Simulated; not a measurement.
# Se and O on Al(100), ontop start, 2x2 cell: photoemission fingerprints, part 2 of 3

Aim: how the adsorbate changes the work function, the valence spectrum and the core levels in Se and O on Al(100), ontop start, 2x2 cell.

DFT, PBE, plane-wave PAW, default files, scalar-relativistic.

So far, work function, upper face (eV): step 2 (the clean face) 4.27; step 3 (relaxation) 4.45.

## Step 4: Layer-resolved bands, DOS and potential (continued)

A(k,E), bottom over k along the path and E. Zero: Fermi level.

Ten even steps from '0' (0.00 eV⁻¹) to '9' (2.55 eV⁻¹), each cell a mean:
```
33433112233452223310012000000743543
22332112333100102112010101111144322
34362223321200000101211110111286233
43442133233000000312200112212332234
12213421412121011241010222232105531
44524215130001111000010122200004434
54342362300000000032201111111012655
45312432100000000000013111000221234
24254223100000000003231200012210372
95521231111000000012302111111002119
32214200110111111111121022211132043
44340110011010000000320111111210414
31111000001100000001011211123104163
03201000000000000011033123320042500
00010100001111111100001111101423200
00210011000000100000013311124234000
00012000100000000000201133432340000
00020001111000000002001332115300000
00002200001210001210010223561000000
00001110100012221000001043100000000
00000211000000000001101300000000000
00000011001000000010021000000000000
```
Columns: k along the path (Å⁻¹) from 0 to 3.75; rows upwards: E (eV) from -7.7 to 3.7.

Peaks of A(k,E) at the labelled points: for each region the eleven nearest the zero at most, each over 6 % of that point's highest, less those above the energy where the solved bands run out; weight and spread sum the levels within three half widths or 0.3 eV, so near peaks share levels. Peaks of the spectral function, the first 40 of 132 rows:

| point | weight on | E (eV) | A (1/eV) | weight near the peak | rms spread of levels (eV) |
| --- | --- | --- | --- | --- | --- |
| M | total | -1.66 | 2.485 | 1.37 | 0.161 |
| M | total | -1.46 | 4.768 | 3.64 | 0.151 |
| M | total | -1.22 | 9.127 | 3.617 | 0.134 |
| M | total | -0.98 | 2.908 | 2.332 | 0.119 |
| M | total | -0.34 | 3.604 | 0.77 | 0 |
| M | total | -0.02 | 4.101 | 2.297 | 0.126 |
| M | total | 0.26 | 6.164 | 2.803 | 0.138 |
| M | total | 0.84 | 3.754 | 1.418 | 0.113 |
| M | total | 1.02 | 2.669 | 1.418 | 0.113 |
| M | total | 1.52 | 1.147 | 0.539 | 0.091 |
| M | total | 1.7 | 1.956 | 0.539 | 0.091 |
| M | top | -1.68 | 0.6 | 0.269 | 0.165 |
| M | top | -1.46 | 0.372 | 0.269 | 0.194 |
| M | top | -1.22 | 0.417 | 0.197 | 0.178 |
| M | top | -0.9 | 0.416 | 0.115 | 0.048 |
| M | top | -0.34 | 0.999 | 0.234 | 0 |
| M | top | -0.04 | 0.53 | 0.15 | 0.104 |
| M | top | 0.26 | 0.811 | 0.339 | 0.141 |
| M | top | 0.84 | 0.711 | 0.321 | 0.111 |
| M | top | 1.02 | 0.705 | 0.321 | 0.111 |
| M | top | 1.52 | 0.372 | 0.169 | 0.098 |
| M | top | 1.7 | 0.513 | 0.169 | 0.098 |
| M | middle | -2.52 | 3.554 | 0.955 | 0.069 |
| M | middle | -1.46 | 2.164 | 1.704 | 0.137 |
| M | middle | -1.22 | 4.445 | 1.64 | 0.113 |
| M | middle | -0.34 | 1.146 | 0.23 | 0 |
| M | middle | -0.02 | 1.839 | 1.052 | 0.125 |
| M | middle | 0.24 | 2.699 | 1.25 | 0.136 |
| M | middle | 0.84 | 1.269 | 0.464 | 0.114 |
| M | middle | 1.02 | 0.854 | 0.464 | 0.114 |
| M | middle | 1.7 | 0.546 | 0.144 | 0.09 |
| M | middle | 2.24 | 1.48 | 0.534 | 0.077 |
| M | middle | 3 | 1.046 | 0.562 | 0.132 |
| M | bottom | -1.9 | 0.514 | 0.206 | 0.125 |
| M | bottom | -1.66 | 1.001 | 0.583 | 0.151 |
| M | bottom | -1.46 | 2.231 | 1.665 | 0.143 |
| M | bottom | -1.22 | 4.26 | 1.778 | 0.144 |
| M | bottom | -0.98 | 1.649 | 1.142 | 0.119 |
| M | bottom | -0.34 | 1.456 | 0.306 | 0 |
| M | bottom | -0.02 | 1.732 | 0.972 | 0.127 |

The DOS has structure finer than the step of the table below, so its rows give means over 1 eV, whole bins alone (the curve runs from -22.1 to 3.42 eV). Peaks (eV: height): total -3.8: 10.5, -0.5: 10.0, 0.7: 10.6, 1.8: 11.9; Al 3p -1.3: 6.49, -0.5: 6.80, 0.7: 7.20, 1.8: 7.33; Al 3s -6.1: 2.40, -3.9: 2.83, -0.5: 2.46, 1.8: 3.10; O 2p -6.8: 1.83, -6.1: 0.856, -5.2: 1.63; Se 4p -3.6: 1.94, -3.1: 1.47.

DOS against E, zero at the Fermi level; means over each step; values in states/eV/cell:

| E (eV) | total | Al 3p | Al 3s | O 2p | Se 4p | Se 4s | O 2s |
| --- | --- | --- | --- | --- | --- | --- | --- |
| -21 | 9.2e-4 | 1.5e-4 | 5.7e-5 | 5.4e-6 | 0 | 0 | 7.1e-4 |
| -20 | 2.00 | 0.322 | 0.124 | 0.0118 | 7.4e-4 | 1.7e-4 | 1.53 |
| -19 | 0 | 0 | 0 | 0 | 0 | 0 | 0 |
| -18 | 0 | 0 | 0 | 0 | 0 | 0 | 0 |
| -17 | 0 | 0 | 0 | 0 | 0 | 0 | 0 |
| -16 | 0 | 0 | 0 | 0 | 0 | 0 | 0 |
| -15 | 0 | 0 | 0 | 0 | 0 | 0 | 0 |
| -14 | 0.945 | 0.172 | 0.0569 | 0.00180 | 0.00699 | 0.704 | 0.00182 |
| -13 | 1.05 | 0.192 | 0.0632 | 0.00197 | 0.00778 | 0.786 | 0.00211 |
| -12 | 0 | 0 | 0 | 0 | 0 | 0 | 0 |
| -11 | 0.295 | 0.0764 | 0.217 | 1.7e-4 | 9.7e-5 | 2.7e-4 | 1.3e-4 |
| -10 | 1.60 | 0.753 | 0.835 | 0.00299 | 0.00111 | 0.00251 | 0.00145 |
| -9 | 2.93 | 1.66 | 1.19 | 0.0427 | 0.00809 | 0.0118 | 0.00613 |
| -8 | 4.78 | 2.52 | 1.60 | 0.550 | 0.0481 | 0.0327 | 0.0140 |
| -7 | 6.40 | 2.96 | 1.75 | 1.46 | 0.132 | 0.0424 | 0.0208 |
| -6 | 6.21 | 3.44 | 1.80 | 0.705 | 0.162 | 0.0388 | 0.0283 |
| -5 | 7.76 | 3.99 | 1.93 | 1.20 | 0.506 | 0.0492 | 0.0206 |
| -4 | 8.60 | 4.25 | 2.22 | 0.544 | 1.42 | 0.0422 | 0.0130 |
| -3 | 8.24 | 4.67 | 1.99 | 0.301 | 1.13 | 0.0122 | 0.00965 |
| -2 | 8.22 | 5.36 | 1.97 | 0.157 | 0.576 | 0.00372 | 0.00844 |
| -1 | 8.85 | 5.90 | 2.23 | 0.119 | 0.322 | 0.00645 | 0.0117 |
| 0 | 8.20 | 5.44 | 2.09 | 0.0622 | 0.228 | 0.00995 | 0.0152 |
| 1 | 9.08 | 5.74 | 2.40 | 0.0622 | 0.204 | 0.0145 | 0.0242 |
| 2 | 10.6 | 6.55 | 2.71 | 0.0675 | 0.189 | 0.0225 | 0.0379 |

Simulated valence spectra by photon energy, shown to 13 eV, since a deeper line would dwarf them at some energies; the 100 % can be that line's tail at the edge; this run's widths, added to any smearing of the DOS itself: Gaussian 0.45 eV, Lorentzian 0.1 eV. Table of intensity by binding energy, zero at the Fermi level; values in % of the maximum within 13 eV:

| binding energy (eV) | 21.2 eV | 60 eV | 1486.7 eV | 5950 eV |
| --- | --- | --- | --- | --- |
| -1.0 | 0.518 | 0.338 | 0.730 | 0.730 |
| -0.5 | 1.11 | 0.725 | 1.85 | 1.84 |
| 0.0 | 10.0 | 6.53 | 19.8 | 19.6 |
| 0.5 | 21.3 | 14.5 | 42.5 | 42.3 |
| 1.0 | 26.2 | 17.4 | 45.9 | 45.6 |
| 1.5 | 31.5 | 19.2 | 46.1 | 45.0 |
| 2.0 | 37.8 | 19.2 | 51.7 | 50.9 |
| 2.5 | 49.9 | 24.1 | 61.7 | 61.1 |
| 3.0 | 68.7 | 30.3 | 73.9 | 72.9 |
| 3.5 | 91.0 | 40.4 | 92.4 | 91.6 |
| 4.0 | 93.1 | 47.0 | 89.9 | 90.3 |
| 4.5 | 88.7 | 62.5 | 66.1 | 65.9 |
| 5.0 | 99.7 | 87.2 | 55.3 | 54.1 |
| 5.5 | 69.8 | 65.2 | 40.7 | 40.1 |
| 6.0 | 56.2 | 53.5 | 39.7 | 40.5 |
| 6.5 | 74.1 | 73.3 | 34.8 | 33.9 |
| 7.0 | 98.1 | 98.7 | 39.7 | 37.8 |
| 7.5 | 75.6 | 76.9 | 36.3 | 35.9 |
| 8.0 | 39.2 | 40.4 | 30.5 | 31.6 |
| 8.5 | 13.3 | 13.8 | 18.9 | 20.4 |
| 9.0 | 6.29 | 6.53 | 17.3 | 19.4 |
| 9.5 | 3.57 | 3.64 | 14.5 | 16.7 |
| 10.0 | 1.88 | 1.76 | 9.43 | 11.2 |
| 10.5 | 1.37 | 1.24 | 8.28 | 10.2 |
| 11.0 | 0.497 | 0.478 | 2.01 | 2.60 |
| 11.5 | - | 0.301 | 0.745 | 1.14 |
| 12.0 | - | 0.289 | 0.928 | 1.61 |
| 12.5 | - | 0.388 | 1.94 | 3.66 |

Maxima picked by a test of local sharpness, so broad peaks and shoulders can be missing; peaks within 0.45 eV of a curve's cut are left out. Valence peaks, by row:

| photon energy (eV) | binding energy (eV) | height (% of the maximum within 13 eV) | main shell | its share (%) |
| --- | --- | --- | --- | --- |
| 21.2 | 6.9 | 99.57 | O 2p | 90.07 |
| 21.2 | 5 | 100 | O 2p | 75.36 |
| 21.2 | 3.75 | 99.55 | Se 4p | 63.39 |
| 60 | 20.1 | 65.44 | O 2s | 94.5 |
| 60 | 13.5 | 16.74 | Se 4s | 80.18 |
| 60 | 6.9 | 100 | O 2p | 92.79 |
| 60 | 5.1 | 89.11 | O 2p | 89.68 |
| 1487 | 20.1 | 118.8 | O 2s | 96.38 |
| 1487 | 13.5 | 133.2 | Se 4s | 95.91 |
| 1487 | 7.1 | 39.97 | Al 3s | 53.02 |
| 1487 | 6 | 39.85 | Al 3s | 52.62 |
| 1487 | 3.75 | 100 | Se 4p | 61.67 |
| 1487 | 1.25 | 47.59 | Al 3s | 48.55 |
| 5950 | 20.1 | 79.17 | O 2s | 95.42 |
| 5950 | 13.5 | 265.3 | Se 4s | 98.29 |
| 5950 | 7.15 | 38.5 | Al 3s | 65.81 |
| 5950 | 6 | 40.64 | Al 3s | 63.67 |
| 5950 | 3.75 | 100 | Se 4p | 59.47 |
| 5950 | 1.2 | 47.01 | Al 3s | 61.86 |

The planar mean, electrostatic potential oscillates, so the rows of the table below give means over windows of 2.12 Å about each position, cut where the curve ends. Its maxima inside the range that stand out by 2 % of the span (Å: eV): 8.5: -2.13, 10.6: -2.14, 12.6: -2.08, 14.7: -0.598. Its minima: 7.6: -5.91, 9.5: -6.06, 11.6: -6.08, 13.6: -6.05, 16.1: -6.90.

From the Fermi level. The planar mean, electrostatic potential by z; means over each step:

| z (Å) | planar mean, electrostatic potential (eV) |
| --- | --- |
| 1.06 | 4.33 |
| 3.18 | 4.31 |
| 5.30 | 3.79 |
| 7.42 | -3.91 |
| 9.54 | -4.52 |
| 11.66 | -4.53 |
| 13.78 | -4.10 |
| 15.90 | -4.94 |
| 18.02 | 2.05 |
| 20.14 | 4.42 |
| 22.26 | 4.44 |
| 24.38 | 4.42 |

The intensity has structure finer than the step of the table below, so its rows give means over 1 eV, whole bins alone (the curve runs from -22.1 to 1.43 eV). Peaks (eV: height): Se K-beta valence -3.6: 100.0; Se K-beta valence, E along x -3.5: 102; Se K-beta valence, E along y -3.6: 102; Se K-beta valence, E along z -3.7: 96.4; Se L3-N1 -13.5: 99.8.

Shapes are the site's partial DOS without matrix elements, which overweights lines from ligand s bands. Table of intensity by emission energy less the core level's binding energy, zero at the Fermi level; means over each step; 7 of 14 lines; values in % of the unpolarised maximum:

| emission energy less the core level's binding energy (eV) | Se K-beta valence | Se K-beta valence, E along x | Se K-beta valence, E along y | Se K-beta valence, E along z | Se L3-N1 | O K | O K, E along x |
| --- | --- | --- | --- | --- | --- | --- | --- |
| -21 | 0.759 | 0.744 | 0.718 | 0.814 | 0.547 | 0.124 | 0.0424 |
| -20 | 0.864 | 0.845 | 0.812 | 0.933 | 0.729 | 0.734 | 0.0622 |
| -19 | 0.973 | 0.947 | 0.916 | 1.06 | 1.00 | 0.0873 | 0.0552 |
| -18 | 1.11 | 1.07 | 1.04 | 1.22 | 1.49 | 0.0679 | 0.0646 |
| -17 | 1.30 | 1.24 | 1.21 | 1.46 | 2.45 | 0.0774 | 0.0777 |
| -16 | 1.56 | 1.46 | 1.41 | 1.81 | 4.83 | 0.0933 | 0.0958 |
| -15 | 1.95 | 1.74 | 1.68 | 2.44 | 13.7 | 0.118 | 0.125 |
| -14 | 2.55 | 2.12 | 2.03 | 3.49 | 63.0 | 0.270 | 0.411 |
| -13 | 3.06 | 2.63 | 2.51 | 4.05 | 64.4 | 0.325 | 0.472 |
| -12 | 3.57 | 3.36 | 3.19 | 4.18 | 14.2 | 0.283 | 0.297 |
| -11 | 4.60 | 4.49 | 4.21 | 5.08 | 5.18 | 0.455 | 0.457 |
| -10 | 6.46 | 6.41 | 5.89 | 7.07 | 3.21 | 1.09 | 0.951 |
| -9 | 9.88 | 10.0 | 8.82 | 10.8 | 3.22 | 5.53 | 4.05 |
| -8 | 16.0 | 16.7 | 14.1 | 17.2 | 4.40 | 40.9 | 33.9 |
| -7 | 25.5 | 25.8 | 23.1 | 27.5 | 5.03 | 91.1 | 133 |
| -6 | 40.6 | 38.9 | 38.6 | 44.3 | 4.96 | 58.4 | 69.6 |
| -5 | 66.9 | 64.7 | 66.0 | 69.9 | 5.19 | 75.6 | 40.3 |
| -4 | 94.2 | 93.9 | 96.0 | 92.7 | 4.47 | 40.5 | 37.8 |
| -3 | 93.3 | 96.1 | 93.4 | 90.4 | 2.41 | 22.1 | 17.1 |
| -2 | 69.7 | 70.2 | 67.9 | 70.8 | 1.25 | 12.1 | 8.53 |
| -1 | 46.1 | 44.0 | 46.3 | 48.0 | 1.05 | 8.56 | 5.91 |
| 0 | 27.6 | 25.6 | 28.3 | 28.8 | 0.754 | 2.91 | 2.35 |

Sums over each group's atoms; left-over states aren't shared out by site. Site centres, by row:

| group | element | shell | occupied states | centre of occupied part (eV) | centre up to the window's top (eV) |
| --- | --- | --- | --- | --- | --- |
| adsorbate | Se | 4s | 1.738 | -12.37 | -11.77 |
| adsorbate | Se | 4p | 4.455 | -3.508 | -2.811 |
| adsorbate | O | 2s | 1.681 | -18.82 | -17.57 |
| adsorbate | O | 2p | 5.131 | -5.659 | -5.363 |
| layer 1 | Al | 3s | 3.506 | -5.659 | -3.124 |
| layer 1 | Al | 3p | 7.029 | -5.078 | -2.522 |
| layer 2 | Al | 3s | 3.782 | -4.793 | -2.776 |
| layer 2 | Al | 3p | 8.263 | -3.996 | -2.146 |
| layer 3 | Al | 3s | 3.697 | -4.785 | -2.651 |
| layer 3 | Al | 3p | 8.084 | -4.33 | -2.366 |
| other layers | Al | 3s | 7.977 | -4.567 | -2.679 |
| other layers | Al | 3p | 15.68 | -3.849 | -1.73 |

Window up to 3.4 eV. Shell moments, by row:

| element | shell | occupied states an atom | centre of occupied part (eV) | rms width of occupied part (eV) | centre up to the window's top (eV) | rms width up to the window's top (eV) |
| --- | --- | --- | --- | --- | --- | --- |
| Se | 4s | 1.738 | -12.37 | 2.854 | -11.77 | 4.025 |
| Se | 4p | 4.455 | -3.508 | 1.619 | -2.811 | 2.361 |
| O | 2s | 1.681 | -18.82 | 4.258 | -17.57 | 6.438 |
| O | 2p | 5.131 | -5.659 | 1.896 | -5.363 | 2.366 |
| Al | 3s | 0.9481 | -4.856 | 3.198 | -2.778 | 4.101 |
| Al | 3p | 1.953 | -4.201 | 3.163 | -2.085 | 3.881 |

Shapes are the site's partial DOS without matrix elements, which overweights lines from ligand s bands. Emission peaks, by row, the first 40 of 42 rows:

| line | energy (eV) | height (%) |
| --- | --- | --- |
| Se K-beta valence | -3.55 | 100 |
| Se K-beta valence, E along x | -3.45 | 101.7 |
| Se K-beta valence, E along y | -3.6 | 102.1 |
| Se K-beta valence, E along z | -3.65 | 96.45 |
| Se L3-N1 | -13.5 | 100 |
| O K | -6.95 | 100 |
| O K | -5.1 | 85.55 |
| O K, E along x | -6.8 | 162.9 |
| O K, E along x | -4.5 | 41.82 |
| O K, E along y | -7.3 | 150.5 |
| O K, E along y | -5.25 | 35.99 |
| O K, E along z | -5.1 | 181.2 |
| Al K-beta | -20.1 | 5.88 |
| Al K-beta | -13.5 | 7.17 |
| Al K-beta | -4.85 | 72.79 |
| Al K-beta | -3.55 | 84.74 |
| Al K-beta | -2.2 | 96.22 |
| Al K-beta | -1.2 | 100 |
| Al K-beta, E along x | -20.1 | 6.663 |
| Al K-beta, E along x | -13.5 | 7.401 |
| Al K-beta, E along x | -7.05 | 57.73 |
| Al K-beta, E along x | -4.8 | 77.82 |
| Al K-beta, E along x | -3.65 | 86.61 |
| Al K-beta, E along x | -2.4 | 97.55 |
| Al K-beta, E along x | -0.95 | 91.57 |
| Al K-beta, E along y | -20.1 | 8.782 |
| Al K-beta, E along y | -13.5 | 6.356 |
| Al K-beta, E along y | -4.75 | 78.46 |
| Al K-beta, E along y | -3.55 | 88.59 |
| Al K-beta, E along y | -2.3 | 99.98 |
| Al K-beta, E along y | -1.3 | 95.42 |
| Al K-beta, E along z | -13.5 | 7.752 |
| Al K-beta, E along z | -5.85 | 66.94 |
| Al K-beta, E along z | -1.25 | 114.2 |
| Al L2,3 | -9 | 49.04 |
| Al L2,3 | -7.95 | 69.27 |
| Al L2,3 | -7.2 | 73.94 |
| Al L2,3 | -6.05 | 78.63 |
| Al L2,3 | -4.85 | 80.89 |
| Al L2,3 | -3.8 | 100 |

Recipe: projected DOS times atomic cross section and asymmetry factor (unpolarised light, 45° from the beam), occupied states only, Fermi edge at 77 K, a Lorentzian width of 0.1 eV growing by 0 eV per eV of binding energy, and a resolution of 0.45 eV. Each atom is damped by exp[−depth/(λ cos θ)], θ = 60° from the normal, λ from the universal curve. Curves are cut 10 eV under the photon energy, above any shell that the free atom's threshold puts out of reach, or at the lower edge of the window: 11.2 eV at 21.2 eV, 22.1 eV at 60 eV, 22.1 eV at 1486.7 eV and 22.1 eV at 5950 eV. Matrix elements of the solid and inelastic losses aren't modelled, nor non-dipole terms, which matter above 3 keV.

Share of each shell in the spectrum's area (%), by photon energy:

| shell | 21.2 eV | 60 eV | 1486.7 eV | 5950 eV |
| --- | --- | --- | --- | --- |
| Se 4s | 0.0 | 2.2 | 15.3 | 28.5 |
| Se 4p | 32.6 | 3.7 | 26.8 | 23.6 |
| O 2s | 0.0 | 9.7 | 12.9 | 7.7 |
| O 2p | 58.5 | 70.5 | 3.3 | 0.5 |
| Al 3s | 3.9 | 5.0 | 32.7 | 36.6 |
| Al 3p | 5.0 | 8.9 | 9.1 | 3.0 |

Cross sections used, in Mb an electron:

| shell | 21.2 eV | 60 eV | 1486.7 eV | 5950 eV |
| --- | --- | --- | --- | --- |
| Se 4s | - | 0.091 | 0.0011 | 6.6e-5 |
| Se 4p | 2.0 | 0.044 | 6.9e-4 | 1.9e-5 |
| O 2s | - | 0.41 | 9.4e-4 | 1.8e-5 |
| O 2p | 2.7 | 0.89 | 6.3e-5 | 3.1e-7 |
| Al 3s | 0.15 | 0.11 | 3.5e-4 | 1.0e-5 |
| Al 3p | 0.070 | 0.084 | 4.0e-5 | 3.1e-7 |

Regions along c: top from 14.7 to 21.5 Å, middle from 10.9 to 14.7 Å, bottom from 3.5 to 10.9 Å.

The largest force component on a free atom is 0.049 eV/Å, a little over the usual target of 0.03 eV/Å. At the Fermi level the DOS is 6.68 states/eV a cell, and on the broadened curves Al 3p holds 66 % of the total there.

The run (SCF, states at listed k-points, fields at the nuclei and DOS, PBE, Al20SeO, 22 atoms, k-mesh 8×8×1, cutoff 420 eV) took 2.1 min on 4 threads of Arm Neoverse V2, shared host.

(Part 2 of 3 ends here.)

[Logs are printed without paths, hosts, clocks, repeated set-up lines and the standing remarks that a program may print on its own settings, such as how far it seeks lower states.]

[Hosts, paths, dates, database ids (printed as entryN), source tags and the programs' standing remarks are cut or masked in the printed files.]

[Maps of the electrostatic potential energy from the program leave out the sawtooth potential of an applied field or a dipole correction, so their vacuum need not be flat; work functions include it.]
